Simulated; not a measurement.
## NaMgI3 (built on the sites of a database entry of CsMgF3): a soft mode frozen in

Wanted: the energy along a soft mode of NaMgI3 (built on the sites of a database entry of CsMgF3) and the structure at the end.

Method: DFT r2SCAN, scalar-relativistic, plane waves, PAW.

The structure was built from a prototype and need not be the compound's stable phase.

## (1) The structure

Symmetry: Pm-3m, No. 221, cubic system. Conventional cell: a = 5.788 Å, b = 5.788 Å, c = 5.788 Å, α = 90.00°, β = 90.00°, γ = 90.00°. Nearest to Na lie 12 I at 4.09 Å. Nearest to Mg lie 6 I at 2.89 Å. I has 2 Mg at 2.89 Å nearest. Farther neighbours and most contacts between anions are not listed.

## (2) Response at finite wavevector

The cell comes from relaxations at this level that are not shown. Stability and thermal properties need the whole zone. Linear response on a 2×2×2 q mesh gives force constants as far as a supercell of that size would, and the tensors from the zone-centre run are typed in so that the long-range dipole term is interpolated apart.

input.yaml reads:

```yaml
crystal:
  lattice:
    - [5.7884207145, 0.0, 0.0]
    - [0.0, 5.7884207145, 0.0]
    - [0.0, 0.0, 5.7884207145]
  atoms:
    - { symbol: Na, position: [0.0, 0.0, 0.0] }
    - { symbol: Mg, position: [0.5, 0.5, 0.5] }
    - { symbol: I, position: [0.0, 0.5, 0.5] }
    - { symbol: I, position: [0.5, 0.0, 0.5] }
    - { symbol: I, position: [0.5, 0.5, 0.0] }
kpoints:
  mp_grid: { grid: [4, 4, 4] }
hamiltonian:
  xc: r2scan
scf:
  occupations: { method: fixed }
output:
  eigenvalues: true
phonons:
  method: dfpt
  qmesh: [2, 2, 2]
  temperatures: { t_max: 1000, t_step: 50 }
  qpath:
    path:
      - [[0.0, 0.0, 0.0], [0.0, 0.5, 0.0], [0.5, 0.5, 0.0], [0.0, 0.0, 0.0], [0.5, 0.5, 0.5], [0.0, 0.5, 0.0]]
      - [[0.5, 0.5, 0.5], [0.5, 0.5, 0.0]]
    npoints: 10
  non_analytic_term:
    high_frequency_dielectric_tensor: [[3.5178, 0.0, 0.0], [0.0, 3.5178, 0.0], [0.0, 0.0, 3.5178]]
    born_effective_charges:
      - { species: Na, tensor: [[1.4138, 0.0, 0.0], [0.0, 1.4138, 0.0], [0.0, 0.0, 1.4138]] }
      - { species: Mg, tensor: [[2.6335, 0.0, 0.0], [0.0, 2.6335, 0.0], [0.0, 0.0, 2.6335]] }
      - { species: I, tensor: [[-2.3493, 0.0, 0.0], [0.0, -0.849, 0.0], [0.0, 0.0, -0.849]] }
      - { species: I, tensor: [[-0.849, 0.0, 0.0], [0.0, -2.3493, 0.0], [0.0, 0.0, -0.849]] }
      - { species: I, tensor: [[-0.849, 0.0, 0.0], [0.0, -0.849, 0.0], [0.0, 0.0, -2.3493]] }
    source: "zone-centre run at this cell"
```

On the command line:

```console
$ dft run input.yaml --threads 8 --pin off --max-ram 14336MiB --backend cpu --events-out ev --progress --plain --runs-dir out
```

Numbers of over 12 decimals in the logs are rounded to 6 here.

Output:

```text
Engine: dft, aarch64-unknown-linux-gnu
Pseudopotentials: kind: paw
Pseudopotential: Na, paw, valence charge 9, recommended cutoff 500 eV (meta_gga), Na.paw
Pseudopotential: Mg, paw, valence charge 10, recommended cutoff 500 eV (meta_gga), Mg.paw
Pseudopotential: I, paw, valence charge 17, recommended cutoff 500 eV (meta_gga), I.paw
Functional definition: r2SCAN
  parameter k0 = 0.174
  parameter k1 = 0.065
  parameter a1 = 4.9479
  exchange = r2scan_x(k0 = k0, k1 = k1, a1 = a1)
  correlation = r2scan_c
Crystal: 5 atoms, lattice volume = 193.946 Å³
Basis set: ecut = 500 eV, 4945 PW (Γ), exchange–correlation on 360×360×360 points (512 copies of the dense FFT grid, shifted against one another)
Bands: 42, of which v1, the nominal top of the filled ones, is band 35 counted from 1 (34 counted from 0)
Symmetry: 48 space group operations
k-points: 30 of 64 (irreducible under 2 space group operations, time reversal used)
Non-local potential: Na, projectors of the file, l = 0: 3, l = 1: 2, l = 2: 1
Non-local potential: Mg, projectors of the file, l = 0: 3, l = 1: 2, l = 2: 1
Non-local potential: I, projectors of the file, l = 0: 2, l = 1: 2, l = 2: 2, l = 3: 2
PAW form: soft (Blöchl's): semilocal exchange-correlation on the pseudo side does not see the compensation charge
PAW frozen core: Na, regenerated for the run's functional (the file was generated under x = pbe(κ = 0.804, μ = 0.219515), c = pbe(β = 0.066725))
PAW frozen core: Mg, regenerated for the run's functional (the file was generated under x = pbe(κ = 0.804, μ = 0.219515), c = pbe(β = 0.066725))
PAW frozen core: I, regenerated for the run's functional (the file was generated under x = pbe(κ = 0.804, μ = 0.219515), c = pbe(β = 0.066725))
PAW one-centre angular grid: Na, 302 points (default); XC on 339 of its mesh's 2595 points in the sphere
PAW one-centre angular grid: Mg, 302 points (default); XC on 224 Gauss nodes
PAW one-centre angular grid: I, 590 points (default); XC on 160 Gauss nodes
Initial density: superposition of atomic densities (neutral atoms: chi_scale 0, normalization atom), corrected by the library's trained network
Initial wavefunctions: pseudopotential atomic-orbital guess
Functional: x = r2scan, c = r2scan; τ floored in thin density (d = 2e-4 eV/Å³)
SCF iter   1: F=—  HF=-26004.620491 eV  |F-HF|=—  |Δ(HF+E_count)|=         —  Δρ=4.33e-3  dr2=2.25e-2  dr2_τ=2.33e-3  ethr=1.77e-3  ⟨swp⟩=5.9  Hψ=4279  notcnv=0  defer=136
preconditioner: auto → Resta (q_TF=auto, 2.302 Å⁻¹)  ε∞=2.7  [insulator: Δε(μ)=1.806 eV  Ē_g=10.062 eV  n_scr=32 (ndim 8)  ℏωp=13.1 eV  f_vac=0.213  ε∞_Penn≈2.7]
SCF iter   2: F=—  HF=-26004.651723 eV  |F-HF|=—  |Δ(HF+E_count)|=   3.12e-2  Δρ=1.66e-3  dr2=5.45e-3  dr2_τ=2.95e-4  ethr=3.21e-5  ⟨swp⟩=3.0  Hψ=2697  notcnv=0  defer=142
SCF iter   3: F=—  HF=-26004.651829 eV  |F-HF|=—  |Δ(HF+E_count)|=   1.06e-4  Δρ=4.74e-4  dr2=6.96e-4  dr2_τ=1.45e-5  ethr=7.79e-6  ⟨swp⟩=3.0  Hψ=2688  notcnv=0  defer=144
SCF iter   4: F=—  HF=-26004.651857 eV  |F-HF|=—  |Δ(HF+E_count)|=   2.85e-5  Δρ=7.90e-5  dr2=8.65e-6  dr2_τ=1.43e-7  ethr=9.94e-7  ⟨swp⟩=2.4  Hψ=1626  notcnv=0  defer=142
SCF iter   5: F=—  HF=-26004.651856 eV  |F-HF|=—  |Δ(HF+E_count)|=   9.46e-7  Δρ=1.84e-5  dr2=6.18e-7  dr2_τ=3.44e-8  ethr=1.24e-8  ⟨swp⟩=2.7  Hψ=2285  notcnv=0  defer=138
SCF iter   6: F=—  HF=-26004.651831 eV  |F-HF|=—  |Δ(HF+E_count)|=   2.49e-5  Δρ=3.64e-6  dr2=3.74e-8  dr2_τ=1.89e-9  ethr=8.83e-10  ⟨swp⟩=2.0  Hψ=2253  notcnv=0  defer=137
SCF iter   7: F=—  HF=-26004.651831 eV  |F-HF|=—  |Δ(HF+E_count)|=   1.87e-8  Δρ=8.58e-7  dr2=3.63e-9  dr2_τ=8.09e-11  ethr=5.35e-11  ⟨swp⟩=2.0  Hψ=2099  notcnv=0  defer=137
SCF iter   8: F=—  HF=-26004.651831 eV  |F-HF|=—  |Δ(HF+E_count)|=   1.16e-9  Δρ=2.22e-7  dr2=9.12e-11  dr2_τ=2.32e-12  ethr=5.19e-12  ⟨swp⟩=2.0  Hψ=2216  notcnv=0  defer=137
SCF iter   9: F=-26004.651831 eV  HF=-26004.651831 eV  |F-HF|=1.46e-11  |Δ(HF+E_count)|=  2.91e-11  Δρ=6.21e-8  dr2=9.78e-12  dr2_τ=1.37e-13  ethr=1.00e-12  ⟨swp⟩=17.4  Hψ=8591  notcnv=0
SCF 1 converged in 9 iterations: F = -26004.651831 eV  dr2 = 9.78e-12
  greatest PAW one-centre occupation: 1.000 electrons in one spin orbital (limit 2), on the Na atom at site 0 (counted from 0), in its partial waves of l = 0
DFPT response loops at Γ: preconditioner auto → none (the input reference at scf.mixing.eps_inf says where Resta's filter doesn't serve); β = 0.50; Broyden in place of MSR1
NSCF: frozen V_eff on 10 k-points
NSCF: frozen V_eff on 54 k-points
DFPT response loops at q = (0, 0, -0.5) (fractional): mixed as the last ones told, above
NSCF: frozen V_eff on 54 k-points
DFPT response loops at q = (0, -0.5, -0.5) (fractional): mixed as the last ones told, above
NSCF: frozen V_eff on 54 k-points
DFPT response loops at q = (-0.5, -0.5, -0.5) (fractional): mixed as the last ones told, above
SCF converged after 9 iterations
Free energy (F): -26004.651831 eV
Harris-Foulkes:  -26004.651831 eV  (|F-HF|=1.46e-11)
Internal energy: -26004.651831 eV  (E = F + TS)
E sigma→0 (E₀):  -26004.651831 eV
Fermi energy:    3.358528 eV
--- Per-component energies (eV) ---
  E_band       = -1887.158243
  E_kinetic    = 762.277737
  E_local      = -9829.873352  (includes V_loc(G=0)·N_el)
  E_nonlocal   = -59.042954
  E_hartree    = 4552.664262
  E_xc         = -426.300009
  E_vxc        = -513.733887  (∫ρ·V_xc dr)
  E_paw        = -15083.239369  (= ΣΔE_a)
  E_vpaw       = -1384.750795  (= ΣTr[D̂ρ^β])
  E_aug_tail   = -0.000092  (compensation charges beyond the density's cutoff)
  E_vtau       = 32.636864  (kinetic-family band-sum trace: ∫τ·v_τ [+ j·A + Jᵃ·Aᵃ] dr)
  E_ewald      = -5921.304738
  E_core_change = 0.166684  (= ΣΔE_core)
  E_smearing   = -0.000000  (= −TS)
  E_closure    = 0.000000  (closes the sum)
  Σ components = -26004.651831   (vs F -26004.651831, Δ=0.00e0)
--- Band table (eV; the first three rows and the last of 30) ---
  k-point 0: bands = [... 31 lower, 2.4704, 2.7895, 2.7895, 2.7895, 5.1810, 6.4972, 9.2830, 9.2830, ... 3 higher]
  k-point 1: bands = [... 31 lower, 2.2680, 2.3526, 2.6984, 2.6984, 5.9637, 7.2605, 9.2427, 9.4577, ... 3 higher]
  k-point 2: bands = [... 31 lower, 1.9767, 2.2429, 2.6801, 2.6801, 7.3337, 7.8168, 8.5482, 9.6993, ... 3 higher]
  k-point 29: bands = [... 31 lower, 2.2746, 3.3585, 3.3585, 3.3585, 6.5699, 8.4683, 8.4683, 8.4683, ... 3 higher]
--- Phonons (Γ-DFPT): 4 representative perturbations + reference, on 30 of 64 k-points (Σ response iterations 29) ---
  k mesh reduced under 2 symmetry operations, with k and −k counted as one. Each operation leaves every solved perturbation unchanged. A smaller set is not considered because the functional reads the kinetic-energy density
  ASR residual: 8.390e-5 → 0.000e0 eV/Å²; symmetrization residual: 7.705e-6 eV/Å²
  ASR residual per site (eV/Å²): 7.00e-5 8.39e-5 4.68e-5 4.68e-5 4.68e-5
  Γ frequencies (cm⁻¹): -76.25 -76.25 -76.25 0.00 0.00 0.00 17.48 17.48 17.48 61.46 61.46 61.46 162.66 162.66 162.66
--- Phonons (arbitrary-q DFPT): 4 irreducible q on the 2×2×2 mesh ---
  q = [0.0000, 0.0000, 0.0000] (star 1, of the zone-centre solve; hermiticity 3.35e-6, symmetrization 6.32e-8): -76.25 -76.25 -76.25 -0.00 0.00 0.00 17.48 17.48 17.48 61.46 61.46 61.46 162.66 162.66 162.66
  q = [0.0000, 0.0000, -0.5000] (star 3, 9 solved perturbations in 216 linear systems a pass and spin channel, the states on 27 of 64 k-point pairs; hermiticity 7.52e-6, symmetrization 2.19e-11): -71.49 -71.49 9.21 9.21 20.59 37.17 37.68 37.68 44.12 65.73 65.73 121.25 162.37 162.37 209.34
  q = [0.0000, -0.5000, -0.5000] (star 3, 9 solved perturbations in 216 linear systems a pass and spin channel, the states on 27 of 64 k-point pairs; hermiticity 9.70e-6, symmetrization 3.30e-12): -66.60 -66.60 -64.75 -48.10 32.07 32.07 45.20 45.20 61.78 72.72 73.24 128.40 162.26 218.45 218.45
  q = [-0.5000, -0.5000, -0.5000] (star 1, 4 solved perturbations in 81 linear systems a pass and spin channel, the states on 27 of 64 k-point pairs; hermiticity 2.93e-6, symmetrization 3.64e-11): -73.76 -73.76 -73.76 -48.11 -48.11 -48.11 64.94 64.94 64.94 71.36 71.36 138.60 225.23 225.23 225.23
  sum rule: each row above includes the acoustic sum rule's correction from the zone centre's row sums; it moved no ω² by more than (0.97 cm⁻¹)²
  mesh force constants: q→R imaginary residual 3.55e-18; ASR residual 8.390e-5 → 0.000e0 eV/Å²; symmetrization residual 1.776e-15 eV/Å²
  interpolated dispersion: 63 rows × 15 modes
  density of states and harmonic sums: on the 12×12×12 q-mesh, interpolated from the force constants of a 2×2×2 supercell (with the dipole–dipole term of supplied tensors)
  largest difference from the sums on the solved wave vectors: F 3.17e-1 eV, S 3.98e-4 and C_V 8.94e-5 eV/K
  zero-point energy: 0.062814 eV/cell   skipped modes (ω ≤ 0): 388, of them read as no rigid motion or as one in doubt: 385 (4.693e0 modes/cell left out, lowest -76.25 cm⁻¹)   left out of the sums: 3.13e-1 of the cell's modes: C_V's classical limit lies that fraction below 3 k_B per atom; for a crystal, a wire or a layer, F and S can be off by more, and a phonons.interpolated_qmesh denser along its periods is the remedy for the sampling
```

Elapsed: 7.7 min, on 8 threads of Arm Neoverse V2, shared host; peak memory 13 GiB.

The column dr2 measures how far the density is from self-consistency, as an energy; F and HF (Harris–Foulkes) agree once it is small.

This step gave:

```yaml
gap_on_the_k_mesh: 1.822 eV
volume_per_atom: 38.79 Å³
sum_rule_residual_before_enforcement: 8.39e-5 eV/Å²
lowest_frequency_on_the_path: -76.25 cm⁻¹
point_group: m-3m
highest_frequency_on_the_path_or_at_a_solved_wavevector: 227.7 cm⁻¹
highest_optical_mode_at_the_zone_centre_no_lo_to_term: 162.7 cm⁻¹
lowest_optical_zone_centre_mode: -76.25 cm⁻¹
lowest_mode_on_the_q_mesh_acoustic_modes_at_gamma_apart: -76.25 cm⁻¹
```

Frequencies (cm⁻¹) solved at each irreducible wavevector; negative means imaginary. Frequencies by wavevector, by row:

```
q in reciprocal lattice units  star  mode 1  mode 2  mode 3  mode 4  mode 13  mode 14  mode 15
                        0 0 0     1   -76.2   -76.2   -76.2       0    162.7    162.7    162.7
                     0 0 -0.5     3   -71.5   -71.5     9.2     9.2    162.4    162.4    209.3
                  0 -0.5 -0.5     3   -66.6   -66.6   -64.8   -48.1    162.3    218.4    218.4
               -0.5 -0.5 -0.5     1   -73.8   -73.8   -73.8   -48.1    225.2    225.2    225.2
```

Interpolated from a 2×2×2 q mesh, with the LO-TO term (at Γ the limit along the path; where Γ stands inside the path, tables give the limit on arrival). The phonon branches at the labelled points (cm⁻¹):

```
    point  branch 1  branch 2  branch 3  branch 4  branch 12  branch 13  branch 14  branch 15
        Γ       -76       -76       -44         0         73        163        163        228
  halfway       -74       -74        -2        12         93        162        162        220
        X       -72       -72         9         9        121        162        162        209
  halfway       -70       -68       -48       -34        117        162        194        213
        M       -67       -67       -65       -48        128        162        218        218
  halfway       -71       -69       -47       -26        102        162        177        218
        Γ       -76       -76       -44         0         73        163        163        228
  halfway       -69       -69       -55       -29        110        182        182        216
        R       -74       -74       -74       -48        139        225        225        225
  halfway       -70       -68       -59       -37        122        187        200        217
        X       -72       -72         9         9        121        162        162        209
jump to R       -74       -74       -74       -48        139        225        225        225
  halfway       -70       -70       -69       -48        131        195        222        222
        M       -67       -67       -65       -48        128        162        218        218
```

Symmetry leaves 4 wavevectors to solve. The lowest mode among them, the acoustic zeros apart, lies at Γ and is imaginary, 76.2i cm⁻¹, so the energy falls along it.

## (3) The mode frozen in, largest atomic shift 0 Å

The mode followed lies at q = (-0.5, -0.5, -0.5) with frequency 73.8i cm⁻¹ and is 3-fold degenerate, one of the unstable modes though not the softest. At small amplitude the distorted cell has space group no. 74 by a symmetry search on the positions. The undistorted cell that holds it gives the zero of energy on the same k mesh.

System of this step: NaMgI3 (built on the sites of a database entry of CsMgF3). It takes space group Pm-3m (No. 221, cubic). Conventional cell: a = 5.788 Å, b = 5.788 Å, c = 5.788 Å, α = 90.00°, β = 90.00°, γ = 90.00°. Nearest to Na lie 12 I at 4.09 Å. Nearest to Mg lie 6 I at 2.89 Å. Nearest to I lie 2 Mg at 2.89 Å. Farther neighbours and most contacts between anions are not listed.

input.yaml reads:

```yaml
crystal:
  lattice:
    - [5.7884207145, 5.7884207145, 0.0]
    - [5.7884207145, 0.0, 5.7884207145]
    - [5.7884207145, 0.0, -5.7884207145]
  atoms:
    - { symbol: Na, position: [0.0, 0.0, 0.0] }
    - { symbol: Na, position: [0.0, 0.5, 0.5] }
    - { symbol: Mg, position: [0.5, 0.25, 0.75] }
    - { symbol: Mg, position: [0.5, 0.75, 0.25] }
    - { symbol: I, position: [0.5, 0.0, 0.5] }
    - { symbol: I, position: [0.5, 0.5, 0.0] }
    - { symbol: I, position: [0.0, 0.5, 0.0] }
    - { symbol: I, position: [0.0, 0.0, 0.5] }
    - { symbol: I, position: [0.5, 0.0, 0.0] }
    - { symbol: I, position: [0.5, 0.5, 0.5] }
kpoints:
  mp_grid: { grid: [4, 4, 4] }
hamiltonian:
  xc: r2scan
scf:
  occupations: { method: gaussian, width: 0.02 }
output:
  forces: true
  stress: true
  eigenvalues: true
```

Output:

```text
[...]
Crystal: 10 atoms, lattice volume = 387.891 Å³
Basis set: ecut = 500 eV, 9841 PW (Γ), exchange–correlation on 240×240×240 points (64 copies of the dense FFT grid, shifted against one another)
Bands: 84, of which v1, the nominal top of the filled ones, is band 70 counted from 1 (69 counted from 0)
Symmetry: 96 space group operations
[...]
k-points: 8 of 64
[...]
k-point 0: bands = [... 66 lower, 2.7895, 3.3585, 3.3585, 3.3585, 5.1811, 6.4971, 6.5699, 8.4683, ... 7 higher]
  k-point 1: bands = [... 66 lower, 2.7856, 3.1445, 3.1445, 3.2059, 5.7582, 6.9300, 7.0597, 8.1112, ... 7 higher]
  k-point 2: bands = [... 66 lower, 2.9055, 2.9055, 2.9055, 2.9055, 6.9042, 6.9042, 7.7500, 7.7500, ... 7 higher]
  k-point 7: bands = [... 66 lower, 2.4816, 2.4816, 2.9322, 2.9322, 7.7783, 7.7783, 7.9244, 7.9244, ... 7 higher]
[key lines of the parts left out:]
SCF converged after 6 iterations
Free energy (F): -52009.303735 eV
Fermi energy:    4.269923 eV
P = ⅓ Tr σ = 0.0014 GPa (0.014 kbar)
```

The job ended after 4.5 s (8 threads; peak memory 2.3 GiB; 33 s of CPU time).

Numbers from this step:

```yaml
pressure: 0.001370 GPa
gap_on_the_k_mesh: 1.823 eV
energy_from_the_undistorted_cell: 0 meV/atom
```

At this level the gap is 1.82 eV on the k-mesh of the self-consistent run, which can miss the band edges.

## (4) The mode frozen in, largest atomic shift 0.6 Å

The atoms are moved along the unstable eigenvector, the largest shift by 0.6 Å, with the cell fixed.

input.yaml reads:

```yaml
crystal:
  lattice:
    - [5.7884207145, 5.7884207145, 0.0]
    - [5.7884207145, 0.0, 5.7884207145]
    - [5.7884207145, 0.0, -5.7884207145]
  atoms:
    - { symbol: Na, position: [-0.0732953062, 0.0732953062, 0.0] }
    - { symbol: Na, position: [0.0732953062, 0.4267046938, 0.5] }
    - { symbol: Mg, position: [0.5, 0.25, 0.75] }
    - { symbol: Mg, position: [0.5, 0.75, 0.25] }
    - { symbol: I, position: [0.4945871805, 0.0054128195, 0.5] }
    - { symbol: I, position: [0.5054128195, 0.4945871805, 0.0] }
    - { symbol: I, position: [0.0, 0.4972935902, -0.0027064098] }
    - { symbol: I, position: [0.0, 0.0027064098, 0.5027064098] }
    - { symbol: I, position: [0.5, 0.0027064098, 0.0027064098] }
    - { symbol: I, position: [0.5, 0.4972935902, 0.4972935902] }
kpoints:
  mp_grid: { grid: [4, 4, 4] }
hamiltonian:
  xc: r2scan
scf:
  occupations: { method: gaussian, width: 0.02 }
output:
  forces: true
  stress: true
  eigenvalues: true
```

Output:

```text
[...]
Crystal: 10 atoms, lattice volume = 387.891 Å³
Basis set: ecut = 500 eV, 9841 PW (Γ), exchange–correlation on 240×240×240 points (64 copies of the dense FFT grid, shifted against one another)
Bands: 84, of which v1, the nominal top of the filled ones, is band 70 counted from 1 (69 counted from 0)
Symmetry: 8 space group operations
[...]
k-points: 18 of 64
[...]
k-point 0: bands = [... 66 lower, 2.7541, 3.2645, 3.3102, 3.3318, 5.1516, 6.5927, 6.7016, 8.3976, ... 7 higher]
  k-point 1: bands = [... 66 lower, 2.7397, 3.0814, 3.0975, 3.1537, 5.7430, 7.0559, 7.1368, 8.0670, ... 7 higher]
  k-point 2: bands = [... 66 lower, 2.8688, 2.8688, 2.8774, 2.8774, 6.9004, 6.9004, 7.8218, 7.8218, ... 7 higher]
  k-point 17: bands = [... 66 lower, 2.2427, 2.6532, 2.6595, 3.3191, 7.3077, 7.8884, 8.1006, 8.6286, ... 7 higher]
[key lines of the parts left out:]
SCF converged after 6 iterations
Free energy (F): -52009.452294 eV
Fermi energy:    4.241707 eV
P = ⅓ Tr σ = 0.1390 GPa (1.390 kbar)
```

Wall time 9.7 s (8 threads); peak memory 2.8 GiB.

Numbers from this step:

```
pressure                         : 0.1390 GPa
gap on the k-mesh                : 1.820 eV
energy from the undistorted cell : -14.86 meV/atom
```

The energy, extrapolated to zero smearing, is -14.86 meV/atom against the undistorted cell.

The run ends at a pressure of 0.14 GPa, with forces up to 0.19 eV/Å.

## (5) Energy along the mode, all amplitudes (two of the runs are shown above)

An imaginary frequency means negative curvature, so the energy should fall and then rise again as anharmonic terms take over.

Numbers from this step:

```
depth at the lowest point sampled  : 14.86 meV/atom
largest atomic shift at that point : 0.6 Å
```

The energy from the parent by largest atomic shift:

```
largest atomic shift (Å)  energy from the parent (meV/atom)
                   0.000                                  0
                   0.040                             -0.078
                   0.080                             -0.311
                   0.140                             -0.948
                   0.220                              -2.31
                   0.320                              -4.79
                   0.450                              -9.05
                   0.600                              -14.9
```

Displacement at unit largest shift by atom:

```
atom   x (Å)   y (Å)   z (Å)   size
 Na1   0.000  -0.707   0.707  1.000
 Na2   0.000   0.707  -0.707  1.000
 Mg3   0.000   0.000   0.000  0.000
 Mg4   0.000   0.000   0.000  0.000
  I5   0.000  -0.052   0.052  0.074
  I6   0.000   0.052  -0.052  0.074
  I7  -0.052   0.000   0.000  0.052
  I8   0.052   0.000   0.000  0.052
  I9   0.052   0.000   0.000  0.052
 I10  -0.052   0.000   0.000  0.052
```

The lowest of the steps tried is the last one, at 0.6 Å, 14.9 meV/atom below the parent; the bottom of the well need not coincide with a step.

(Part 1 of 3 ends here.)

[Logs are printed without paths, hosts, clocks, repeated set-up lines and the standing remarks that a program may print on its own settings, such as how far it seeks lower states.]

[Hosts, paths, dates, database ids (printed as entryN), source tags and the programs' standing remarks are cut or masked in the printed files.]
